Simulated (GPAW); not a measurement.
# Nb L₃ ELNES/XANES of Nb4C3 (Pm-3m) from DFT

Wanted: the Nb L₃-edge spectrum of Nb4C3 (Pm-3m), site by site, with its photon-energy scale.

Calculated with GPAW 26.7.0; X-ray absorption from dipole matrix elements to empty bands, plane-wave PAW LDA.

This is a report of a sequence of runs, with most program output left out.

## 1. Starting point

Symmetry: Pm-3m, No. 221, cubic system. The conventional cell has a = 4.471 Å, b = 4.471 Å, c = 4.471 Å, α = 90.00°, β = 90.00°, γ = 90.00°. Nearest to Nb lie 6 C at 2.24 Å. Nearest to Nb lie 4 C at 2.24 Å. Nearest to C lie 6 Nb at 2.24 Å. Farther neighbours are not listed.

As a file:

```xyz
7
Lattice="4.4708 0.0000 0.0000 0.0000 4.4708 0.0000 0.0000 0.0000 4.4708" Properties=species:S:1:pos:R:3 pbc="T T T"
Nb    2.2354    2.2354    2.2354
Nb    2.2354    0.0000    0.0000
Nb    0.0000    0.0000    2.2354
Nb    0.0000    2.2354    0.0000
C     0.0000    2.2354    2.2354
C     2.2354    2.2354    0.0000
C     2.2354    0.0000    2.2354
```

## 2. The field without a hole

The ground state comes first: it tells whether the system has a gap, which decides how the excited electron is treated.

Contents of scf.py:

```python
import numpy as np
from ase import Atoms
from ase.parallel import parprint, paropen
from gpaw import GPAW, PW, FermiDirac, Mixer, MixerDif, setup_paths
from gpaw.test import gen
setup_paths.insert(0, '.')
gen('Nb', name='nch2p', xcname='LDA', corehole=(2, 1, 0), write_xml=True)
from gpaw.mpi import world
world.barrier()

atoms = Atoms('Nb4C3',
    cell=[[4.470766, 0, 0],
     [0, 4.470766, 0],
     [0, 0, 4.470766]],
    scaled_positions=[[0.5, 0.5, 0.5],
     [0.5, 0, 0],
     [0, 0, 0.5],
     [0, 0.5, 0],
     [0, 0.5, 0.5],
     [0.5, 0.5, 0],
     [0.5, 0, 0.5]],
    pbc=True)
atoms.calc = calc = GPAW(legacy_gpaw=True, mode=PW(430), xc='LDA', setups={0: 'nch2p'},
    kpts={'size': (6, 6, 6), 'gamma': True}, occupations=FermiDirac(0.05),
    charge=0, mixer=Mixer(0.1, 5, 50), maxiter=150,
    convergence={'density': 0.0001}, txt='scf.txt')
energy = atoms.get_potential_energy() + calc.get_reference_energy()
ef = calc.get_fermi_level()
out = dict(energy=energy, fermi=ef, forces=atoms.get_forces().tolist())
parprint(f'all-electron energy {energy:.4f} eV, Fermi level {ef:.4f} eV')
ev = np.array([[calc.get_eigenvalues(k, s) for k in range(len(calc.get_ibz_k_points()))] for s in range(calc.get_number_of_spins())])
out['homo'], out['lumo'], out['counts'] = ev[ev < ef].max(), ev[ev > ef].min(), sorted(set((ev < ef).sum((0, 2)).tolist()))
out['filled'] = (ev[:, 0] < ef).sum(1).tolist()
import json
with paropen('out.json', 'w') as f:
    json.dump(out, f)
```

Command:

```bash
> OMP_NUM_THREADS=1 mpirun -n 4 gpaw python scf.py
```

It took 17 s on 4 MPI ranks of Arm Neoverse V2, shared host; peak memory 0.22 GiB; 67 s of CPU time.

The mesh shows no gap, so the system is treated as a metal and the core electron is put at the Fermi level (neutral cell).

## 3. Spectrum without a core hole, Nb atom 1

This cheap baseline ignores the attraction of the hole: it shows the absorber's empty states as they are in the ground state. The data set with a hole of occupation 0 only carries the core orbital.

The absorber has 6 C at 2.24 Å (octahedral, site symmetry m-3m).

Contents of xas.py:

```python
import numpy as np
from ase import Atoms
from ase.parallel import parprint, paropen
from gpaw import GPAW, PW, FermiDirac, Mixer, MixerDif, setup_paths
from gpaw.test import gen
setup_paths.insert(0, '.')
gen('Nb', name='nch2p', xcname='LDA', corehole=(2, 1, 0), write_xml=True)
from gpaw.mpi import world
world.barrier()

atoms = Atoms('Nb4C3',
    cell=[[4.470766, 0, 0],
     [0, 4.470766, 0],
     [0, 0, 4.470766]],
    scaled_positions=[[0.5, 0.5, 0.5],
     [0.5, 0, 0],
     [0, 0, 0.5],
     [0, 0.5, 0],
     [0, 0.5, 0.5],
     [0.5, 0.5, 0],
     [0.5, 0, 0.5]],
    pbc=True)
atoms.calc = calc = GPAW(legacy_gpaw=True, mode=PW(430), xc='LDA', setups={0: 'nch2p'},
    kpts={'size': (8, 8, 8), 'gamma': True}, occupations=FermiDirac(0.1),
    charge=0, mixer=Mixer(0.1, 5, 50), maxiter=150,
    convergence={'density': 0.0001}, txt='scf.txt')
energy = atoms.get_potential_energy() + calc.get_reference_energy()
ef = calc.get_fermi_level()
out = dict(energy=energy, fermi=ef, forces=atoms.get_forces().tolist())
parprint(f'all-electron energy {energy:.4f} eV, Fermi level {ef:.4f} eV')
ev = np.array([[calc.get_eigenvalues(k, s) for k in range(len(calc.get_ibz_k_points()))] for s in range(calc.get_number_of_spins())])
out['homo'], out['lumo'], out['counts'] = ev[ev < ef].max(), ev[ev > ef].min(), sorted(set((ev < ef).sum((0, 2)).tolist()))
out['filled'] = (ev[:, 0] < ef).sum(1).tolist()

from ase.units import Ha
from gpaw.xas import dipole_matrix_elements
nb = int(calc.get_number_of_electrons() / 2) + 76
top, nb = nb, nb + 8 + nb // 12
nscf = calc.fixed_density(kpts={'size': (6, 6, 6), 'gamma': True}, nbands=nb,
    convergence={'bands': top, 'eigenstates': 1e-5}, maxiter=60, txt='nscf.txt')
cell = atoms.cell.array
ops = [cell.T @ U.T @ np.linalg.inv(cell.T) for U in nscf.wfs.kd.symmetry.op_scc]
E = np.arange(-25, 34, 0.1)
fwhm = np.interp(E, [4, 25], [1.66, 3.5])
Y, X, zero, highest = 0, 0, 1e9, 1e9
for spin in range(nscf.get_number_of_spins()):
    wfs = nscf.wfs
    A = dipole_matrix_elements(wfs.setups[0])
    eps = np.zeros((wfs.kd.nibzkpts, nb))
    d = np.zeros((3, A.shape[1], wfs.kd.nibzkpts, nb), complex)
    for kpt in wfs.kpt_u:
        if kpt.s == spin and 0 in kpt.P_ani:
            eps[kpt.k] = kpt.eps_n * Ha
            d[:, :, kpt.k] = (kpt.weight * wfs.nspins / 2) ** 0.5 * np.inner(A, kpt.P_ani[0])
    world.sum(eps)
    world.sum(d)
    T = np.einsum('amkn,bmkn->abkn', d, d.conj()).real
    T = sum(np.einsum('ai,ijkn,bj->abkn', R, T, R) for R in ops) / len(ops)
    empty = eps > ef
    zero, highest = min(zero, eps[empty].min()), min(highest, eps[:, top - 1].min())
    lines = [(eps, T, empty)] if spin == 0 else lines + [(eps, T, empty)]
for eps, T, empty in lines:
    f = np.einsum('aakn->akn', T).reshape(3, -1)
    x = eps.ravel() - zero
    w = np.interp(x, E, fwhm) / 2.35482
    g = np.exp(-0.5 * ((E[:, None] - x) / w) ** 2) / (w * (2 * np.pi) ** 0.5)
    Y = Y + (f * empty.ravel()) @ g.T
    X = X + (f * ~empty.ravel()) @ g.T
out.update(E=E.round(2).tolist(), xas=Y.tolist(), xes=X.tolist(), zero=zero, valid=highest - zero, nk=len(eps), nb=nb)
for i in range(0, len(E), 10):
    parprint(f'{E[i]:7.2f}', *(f'{v:10.3e}' for v in Y[:, i]))
import json
with paropen('out.json', 'w') as f:
    json.dump(out, f)
```

Command:

```bash
> OMP_NUM_THREADS=1 mpirun -n 4 gpaw python xas.py
```

It took 47 s on 4 MPI ranks; peak memory 0.28 GiB.

The Nb L₃ spectrum, Nb atom 1, no core hole (energy from the lowest empty level; intensity scaled to a mean of 1 over the first 20 eV):

```csv
E (eV),intensity
-2.0,0.00
-1.5,0.01
-1.0,0.06
-0.5,0.21
0.0,0.50
0.5,0.94
1.0,1.46
1.5,2.08
2.0,2.73
2.5,3.18
3.0,3.20
3.5,2.75
4.0,2.08
4.5,1.48
5.0,1.16
5.5,1.14
6.0,1.24
6.5,1.37
7.0,1.42
7.5,1.32
8.0,1.09
8.5,0.84
9.0,0.62
9.5,0.46
10.0,0.33
10.5,0.25
11.0,0.23
11.5,0.26
12.0,0.31
12.5,0.39
13.0,0.48
13.5,0.56
14.0,0.62
14.5,0.64
15.0,0.63
15.5,0.60
16.0,0.56
16.5,0.53
17.0,0.48
17.5,0.44
18.0,0.39
18.5,0.36
19.0,0.34
19.5,0.34
20.0,0.34
20.5,0.36
21.0,0.39
21.5,0.41
22.0,0.43
22.5,0.43
23.0,0.41
23.5,0.38
24.0,0.35
24.5,0.32
25.0,0.30
25.5,0.31
26.0,0.33
26.5,0.38
27.0,0.43
27.5,0.50
28.0,0.55
28.5,0.58
29.0,0.59
29.5,0.58
30.0,0.53
30.5,0.48
31.0,0.42
31.5,0.37
32.0,0.32
```

Main maxima below 30 eV (height): 2.8 eV (3.26), 7.0 eV (1.42), 14.6 eV (0.64), 22.2 eV (0.43) and 29.0 eV (0.59). At an L edge the dipole rule selects empty d (and weakly s) states on the absorber, and the strong line at the onset measures the empty part of its d band.

The same matrix elements for filled bands give the Nb L₃ emission of Nb atom 1 (ground-state approximation; energy from the lowest empty level, largest value 1):

```
E (eV)  emission
-24.00      0.00
-23.25      0.00
-22.50      0.00
-21.75      0.00
-21.00      0.00
-20.25      0.00
-19.50      0.00
-18.75      0.00
-18.00      0.00
-17.25      0.00
-16.50      0.00
-15.75      0.00
-15.00      0.00
-14.25      0.00
-13.50      0.00
-12.75      0.01
-12.00      0.03
-11.25      0.08
-10.50      0.09
 -9.75      0.05
 -9.00      0.01
 -8.25      0.00
 -7.50      0.02
 -6.75      0.09
 -6.00      0.25
 -5.25      0.50
 -4.50      0.84
 -3.75      0.99
 -3.00      0.69
 -2.25      0.33
 -1.50      0.21
 -0.75      0.24
  0.00      0.16
  0.75      0.05
  1.50      0.00
  2.25      0.00
  3.00      0.00
```

Emission maxima: -10.8 eV (0.10) and -3.8 eV (1.00).

## 4. Spectrum without a core hole, Nb atom 2

The absorber has 4 C at 2.24 Å (square planar, site symmetry 4/mmm).

Changes to xas.py since step 3:

```diff
@@ -22,3 +22,3 @@
     pbc=True)
-atoms.calc = calc = GPAW(legacy_gpaw=True, mode=PW(430), xc='LDA', setups={0: 'nch2p'},
+atoms.calc = calc = GPAW(legacy_gpaw=True, mode=PW(430), xc='LDA', setups={1: 'nch2p'},
     kpts={'size': (8, 8, 8), 'gamma': True}, occupations=FermiDirac(0.1),
@@ -47,3 +47,3 @@
     wfs = nscf.wfs
-    A = dipole_matrix_elements(wfs.setups[0])
+    A = dipole_matrix_elements(wfs.setups[1])
     eps = np.zeros((wfs.kd.nibzkpts, nb))
@@ -51,5 +51,5 @@
     for kpt in wfs.kpt_u:
-        if kpt.s == spin and 0 in kpt.P_ani:
+        if kpt.s == spin and 1 in kpt.P_ani:
             eps[kpt.k] = kpt.eps_n * Ha
-            d[:, :, kpt.k] = (kpt.weight * wfs.nspins / 2) ** 0.5 * np.inner(A, kpt.P_ani[0])
+            d[:, :, kpt.k] = (kpt.weight * wfs.nspins / 2) ** 0.5 * np.inner(A, kpt.P_ani[1])
     world.sum(eps)
```

Wall time 92 s (4 MPI ranks); peak memory 0.34 GiB.

The Nb L₃ spectrum, Nb atom 2, no core hole (energy from the lowest empty level; intensity scaled to a mean of 1 over the first 20 eV):

```
E (eV)  intensity
  -2.0       0.00
  -1.5       0.03
  -1.0       0.11
  -0.5       0.32
   0.0       0.64
   0.5       0.99
   1.0       1.32
   1.5       1.68
   2.0       2.12
   2.5       2.59
   3.0       2.92
   3.5       2.91
   4.0       2.51
   4.5       1.89
   5.0       1.36
   5.5       1.11
   6.0       1.10
   6.5       1.18
   7.0       1.22
   7.5       1.18
   8.0       1.07
   8.5       0.94
   9.0       0.83
   9.5       0.72
  10.0       0.62
  10.5       0.53
  11.0       0.50
  11.5       0.51
  12.0       0.56
  12.5       0.60
  13.0       0.62
  13.5       0.62
  14.0       0.60
  14.5       0.55
  15.0       0.49
  15.5       0.43
  16.0       0.38
  16.5       0.35
  17.0       0.34
  17.5       0.34
  18.0       0.35
  18.5       0.38
  19.0       0.41
  19.5       0.44
  20.0       0.46
  20.5       0.49
  21.0       0.51
  21.5       0.53
  22.0       0.54
  22.5       0.54
  23.0       0.53
  23.5       0.52
  24.0       0.50
  24.5       0.48
  25.0       0.46
  25.5       0.47
  26.0       0.48
  26.5       0.51
  27.0       0.55
  27.5       0.58
  28.0       0.60
  28.5       0.61
  29.0       0.59
  29.5       0.55
  30.0       0.51
  30.5       0.46
  31.0       0.42
  31.5       0.38
  32.0       0.35
```

Main maxima below 30 eV (height): 3.2 eV (2.97), 7.0 eV (1.22), 13.2 eV (0.62), 22.2 eV (0.54) and 28.4 eV (0.61). 

The same matrix elements for filled bands give the Nb L₃ emission of Nb atom 2 (ground-state approximation; energy from the lowest empty level, largest value 1):

```
E (eV)  emission
-24.00      0.00
-23.25      0.00
-22.50      0.00
-21.75      0.00
-21.00      0.00
-20.25      0.00
-19.50      0.00
-18.75      0.00
-18.00      0.00
-17.25      0.00
-16.50      0.00
-15.75      0.00
-15.00      0.00
-14.25      0.00
-13.50      0.00
-12.75      0.01
-12.00      0.03
-11.25      0.06
-10.50      0.07
 -9.75      0.04
 -9.00      0.01
 -8.25      0.00
 -7.50      0.01
 -6.75      0.06
 -6.00      0.17
 -5.25      0.35
 -4.50      0.62
 -3.75      0.80
 -3.00      0.70
 -2.25      0.71
 -1.50      0.87
 -0.75      1.00
  0.00      0.75
  0.75      0.25
  1.50      0.03
  2.25      0.00
  3.00      0.00
```

Emission maxima: -10.8 eV (0.07), -3.8 eV (0.80) and -0.8 eV (1.00).

## 5. Reference energy of the supercell

The photon energy needs a difference of total energies, so the cell and mesh of the coming hole run are first run without a hole.

Changes to scf.py since step 2:

```diff
@@ -10,16 +10,37 @@
 
-atoms = Atoms('Nb4C3',
-    cell=[[4.470766, 0, 0],
-     [0, 4.470766, 0],
-     [0, 0, 4.470766]],
-    scaled_positions=[[0.5, 0.5, 0.5],
-     [0.5, 0, 0],
+atoms = Atoms('Nb16C12',
+    cell=[[4.470766, 4.470766, 4.470766],
+     [-4.470766, 4.470766, -4.470766],
+     [-4.470766, -4.470766, 4.470766]],
+    scaled_positions=[[0.5, 0, 0],
+     [0.5, 0.5, 0.5],
      [0, 0, 0.5],
      [0, 0.5, 0],
-     [0, 0.5, 0.5],
-     [0.5, 0.5, 0],
-     [0.5, 0, 0.5]],
+     [0, 0.75, 0.75],
+     [0, 0.25, 0.25],
+     [0.5, 0.75, 0.25],
+     [0.5, 0.25, 0.75],
+     [0.25, 0, 0.25],
+     [0.25, 0.5, 0.75],
+     [0.75, 0, 0.75],
+     [0.75, 0.5, 0.25],
+     [0.25, 0.25, 0],
+     [0.25, 0.75, 0.5],
+     [0.75, 0.25, 0.5],
+     [0.75, 0.75, 0],
+     [0.5, 0.25, 0.25],
+     [0.5, 0.75, 0.75],
+     [0, 0.25, 0.75],
+     [0, 0.75, 0.25],
+     [0.25, 0, 0.75],
+     [0.25, 0.5, 0.25],
+     [0.75, 0, 0.25],
+     [0.75, 0.5, 0.75],
+     [0.25, 0.75, 0],
+     [0.25, 0.25, 0.5],
+     [0.75, 0.75, 0.5],
+     [0.75, 0.25, 0]],
     pbc=True)
 atoms.calc = calc = GPAW(legacy_gpaw=True, mode=PW(430), xc='LDA', setups={0: 'nch2p'},
-    kpts={'size': (6, 6, 6), 'gamma': True}, occupations=FermiDirac(0.05),
+    kpts={'size': (4, 4, 4), 'gamma': True}, occupations=FermiDirac(0.1),
     charge=0, mixer=Mixer(0.1, 5, 50), maxiter=150,
```

Command:

```bash
> OMP_NUM_THREADS=1 mpirun -n 4 gpaw python scf.py
```

Run time: 4.7 min. Hardware: 4 MPI ranks; peak memory 0.61 GiB; 19 min of CPU time.

Reference energy: -1673271.683 eV with the cores included.

## 6. Spectrum with XCH, Nb atom 1

The holes are 7.7 Å apart. In GPAW the data set carries the hole's charge, so charge=0 means a charged cell and charge=-1 a neutral one. The excited electron is kept in the cell, where it fills the lowest empty states and screens the hole. After the field has converged, empty bands are computed with the density fixed and the dipole matrix elements are summed.

Changes to xas.py since step 4:

```diff
@@ -6,3 +6,3 @@
 setup_paths.insert(0, '.')
-gen('Nb', name='nch2p', xcname='LDA', corehole=(2, 1, 0), write_xml=True)
+gen('Nb', name='fch2p', xcname='LDA', corehole=(2, 1, 1), write_xml=True)
 from gpaw.mpi import world
@@ -10,17 +10,38 @@
 
-atoms = Atoms('Nb4C3',
-    cell=[[4.470766, 0, 0],
-     [0, 4.470766, 0],
-     [0, 0, 4.470766]],
-    scaled_positions=[[0.5, 0.5, 0.5],
-     [0.5, 0, 0],
+atoms = Atoms('Nb16C12',
+    cell=[[4.470766, 4.470766, 4.470766],
+     [-4.470766, 4.470766, -4.470766],
+     [-4.470766, -4.470766, 4.470766]],
+    scaled_positions=[[0.5, 0, 0],
+     [0.5, 0.5, 0.5],
      [0, 0, 0.5],
      [0, 0.5, 0],
-     [0, 0.5, 0.5],
-     [0.5, 0.5, 0],
-     [0.5, 0, 0.5]],
+     [0, 0.75, 0.75],
+     [0, 0.25, 0.25],
+     [0.5, 0.75, 0.25],
+     [0.5, 0.25, 0.75],
+     [0.25, 0, 0.25],
+     [0.25, 0.5, 0.75],
+     [0.75, 0, 0.75],
+     [0.75, 0.5, 0.25],
+     [0.25, 0.25, 0],
+     [0.25, 0.75, 0.5],
+     [0.75, 0.25, 0.5],
+     [0.75, 0.75, 0],
+     [0.5, 0.25, 0.25],
+     [0.5, 0.75, 0.75],
+     [0, 0.25, 0.75],
+     [0, 0.75, 0.25],
+     [0.25, 0, 0.75],
+     [0.25, 0.5, 0.25],
+     [0.75, 0, 0.25],
+     [0.75, 0.5, 0.75],
+     [0.25, 0.75, 0],
+     [0.25, 0.25, 0.5],
+     [0.75, 0.75, 0.5],
+     [0.75, 0.25, 0]],
     pbc=True)
-atoms.calc = calc = GPAW(legacy_gpaw=True, mode=PW(430), xc='LDA', setups={1: 'nch2p'},
-    kpts={'size': (8, 8, 8), 'gamma': True}, occupations=FermiDirac(0.1),
-    charge=0, mixer=Mixer(0.1, 5, 50), maxiter=150,
+atoms.calc = calc = GPAW(legacy_gpaw=True, mode=PW(430), xc='LDA', setups={0: 'fch2p'},
+    kpts={'size': (4, 4, 4), 'gamma': True}, occupations=FermiDirac(0.1),
+    charge=-1, mixer=Mixer(0.1, 5, 50), maxiter=150,
     convergence={'density': 0.0001}, txt='scf.txt')
@@ -36,5 +57,5 @@
 from gpaw.xas import dipole_matrix_elements
-nb = int(calc.get_number_of_electrons() / 2) + 76
+nb = int(calc.get_number_of_electrons() / 2) + 295
 top, nb = nb, nb + 8 + nb // 12
-nscf = calc.fixed_density(kpts={'size': (6, 6, 6), 'gamma': True}, nbands=nb,
+nscf = calc.fixed_density(kpts={'size': (4, 4, 4), 'gamma': True}, nbands=nb,
     convergence={'bands': top, 'eigenstates': 1e-5}, maxiter=60, txt='nscf.txt')
@@ -42,3 +63,3 @@
 ops = [cell.T @ U.T @ np.linalg.inv(cell.T) for U in nscf.wfs.kd.symmetry.op_scc]
-E = np.arange(-25, 34, 0.1)
+E = np.arange(-6, 34, 0.1)
 fwhm = np.interp(E, [4, 25], [1.66, 3.5])
@@ -47,3 +68,3 @@
     wfs = nscf.wfs
-    A = dipole_matrix_elements(wfs.setups[1])
+    A = dipole_matrix_elements(wfs.setups[0])
     eps = np.zeros((wfs.kd.nibzkpts, nb))
@@ -51,5 +72,5 @@
     for kpt in wfs.kpt_u:
-        if kpt.s == spin and 1 in kpt.P_ani:
+        if kpt.s == spin and 0 in kpt.P_ani:
             eps[kpt.k] = kpt.eps_n * Ha
-            d[:, :, kpt.k] = (kpt.weight * wfs.nspins / 2) ** 0.5 * np.inner(A, kpt.P_ani[1])
+            d[:, :, kpt.k] = (kpt.weight * wfs.nspins / 2) ** 0.5 * np.inner(A, kpt.P_ani[0])
     world.sum(eps)
```

Command:

```bash
> OMP_NUM_THREADS=1 mpirun -n 4 gpaw python xas.py
```

The job ended after 16 min (4 MPI ranks; peak memory 1 GiB).

The Nb L₃ spectrum, Nb atom 1, excited-electron core hole (neutral cell) (energy from the lowest empty level; intensity scaled to a mean of 1 over the first 20 eV):

```
E (eV)  intensity
 -2.00       0.00
 -1.25       0.08
 -0.50       0.59
  0.25       1.98
  1.00       3.44
  1.75       3.60
  2.50       2.78
  3.25       1.95
  4.00       1.59
  4.75       1.43
  5.50       1.26
  6.25       1.09
  7.00       0.81
  7.75       0.55
  8.50       0.38
  9.25       0.26
 10.00       0.20
 10.75       0.19
 11.50       0.26
 12.25       0.38
 13.00       0.54
 13.75       0.65
 14.50       0.66
 15.25       0.60
 16.00       0.53
 16.75       0.46
 17.50       0.40
 18.25       0.34
 19.00       0.32
 19.75       0.33
 20.50       0.36
 21.25       0.40
 22.00       0.42
 22.75       0.40
 23.50       0.36
 24.25       0.32
 25.00       0.31
 25.75       0.34
 26.50       0.42
 27.25       0.52
 28.00       0.60
 28.75       0.61
 29.50       0.57
 30.25       0.48
 31.00       0.40
 31.75       0.33
```

Main maxima below 30 eV (height): 1.4 eV (3.71), 14.2 eV (0.67), 22.2 eV (0.42) and 28.6 eV (0.62). 

## 7. Spectrum with XCH, Nb atom 2

The holes are 7.7 Å apart. The excited electron is kept in the cell, where it fills the lowest empty states and screens the hole. After the field has converged, empty bands are computed with the density fixed and the dipole matrix elements are summed.

Changes to xas.py since step 6:

```diff
@@ -43,3 +43,3 @@
     pbc=True)
-atoms.calc = calc = GPAW(legacy_gpaw=True, mode=PW(430), xc='LDA', setups={0: 'fch2p'},
+atoms.calc = calc = GPAW(legacy_gpaw=True, mode=PW(430), xc='LDA', setups={4: 'fch2p'},
     kpts={'size': (4, 4, 4), 'gamma': True}, occupations=FermiDirac(0.1),
@@ -68,3 +68,3 @@
     wfs = nscf.wfs
-    A = dipole_matrix_elements(wfs.setups[0])
+    A = dipole_matrix_elements(wfs.setups[4])
     eps = np.zeros((wfs.kd.nibzkpts, nb))
@@ -72,5 +72,5 @@
     for kpt in wfs.kpt_u:
-        if kpt.s == spin and 0 in kpt.P_ani:
+        if kpt.s == spin and 4 in kpt.P_ani:
             eps[kpt.k] = kpt.eps_n * Ha
-            d[:, :, kpt.k] = (kpt.weight * wfs.nspins / 2) ** 0.5 * np.inner(A, kpt.P_ani[0])
+            d[:, :, kpt.k] = (kpt.weight * wfs.nspins / 2) ** 0.5 * np.inner(A, kpt.P_ani[4])
     world.sum(eps)
```

Run time: 16 min. Hardware: 4 MPI ranks; peak memory 1 GiB.

The Nb L₃ spectrum, Nb atom 2, excited-electron core hole (neutral cell) (energy from the lowest empty level; intensity scaled to a mean of 1 over the first 20 eV):

| E (eV) | intensity |
| --- | --- |
| -2.0 | 0.01 |
| -1.5 | 0.04 |
| -1.0 | 0.17 |
| -0.5 | 0.52 |
| 0.0 | 1.09 |
| 0.5 | 1.76 |
| 1.0 | 2.39 |
| 1.5 | 2.89 |
| 2.0 | 3.18 |
| 2.5 | 3.11 |
| 3.0 | 2.73 |
| 3.5 | 2.23 |
| 4.0 | 1.78 |
| 4.5 | 1.47 |
| 5.0 | 1.29 |
| 5.5 | 1.19 |
| 6.0 | 1.11 |
| 6.5 | 1.00 |
| 7.0 | 0.89 |
| 7.5 | 0.78 |
| 8.0 | 0.70 |
| 8.5 | 0.63 |
| 9.0 | 0.57 |
| 9.5 | 0.50 |
| 10.0 | 0.45 |
| 10.5 | 0.42 |
| 11.0 | 0.43 |
| 11.5 | 0.47 |
| 12.0 | 0.52 |
| 12.5 | 0.56 |
| 13.0 | 0.58 |
| 13.5 | 0.58 |
| 14.0 | 0.55 |
| 14.5 | 0.51 |
| 15.0 | 0.45 |
| 15.5 | 0.40 |
| 16.0 | 0.35 |
| 16.5 | 0.33 |
| 17.0 | 0.33 |
| 17.5 | 0.34 |
| 18.0 | 0.36 |
| 18.5 | 0.39 |
| 19.0 | 0.42 |
| 19.5 | 0.45 |
| 20.0 | 0.48 |
| 20.5 | 0.50 |
| 21.0 | 0.52 |
| 21.5 | 0.53 |
| 22.0 | 0.53 |
| 22.5 | 0.53 |
| 23.0 | 0.52 |
| 23.5 | 0.50 |
| 24.0 | 0.48 |
| 24.5 | 0.47 |
| 25.0 | 0.46 |
| 25.5 | 0.47 |
| 26.0 | 0.49 |
| 26.5 | 0.52 |
| 27.0 | 0.56 |
| 27.5 | 0.59 |
| 28.0 | 0.61 |
| 28.5 | 0.60 |
| 29.0 | 0.57 |
| 29.5 | 0.53 |
| 30.0 | 0.48 |
| 30.5 | 0.43 |
| 31.0 | 0.39 |
| 31.5 | 0.36 |
| 32.0 | 0.34 |

Main maxima below 30 eV (height): 2.2 eV (3.19), 13.2 eV (0.58), 22.0 eV (0.53) and 28.2 eV (0.61). 

(Continued in part 2 of 2.)

[Logs are printed without paths, hosts, clocks, repeated set-up lines and the standing remarks that a program may print on its own settings, such as how far it seeks lower states.]

[Hosts, paths, dates, database ids (printed as entryN), source tags and the programs' standing remarks are cut or masked in the printed files.]

[Lists of maxima count a maximum above −3 eV only where it reaches 4 % of the highest in the window and stands out from its surroundings by 2 % of it (1.5 % where it reaches 55 %); shoulders and weaker maxima are passed over, and of the rest the first, up to two pre-edge ones and the few strongest are named.]
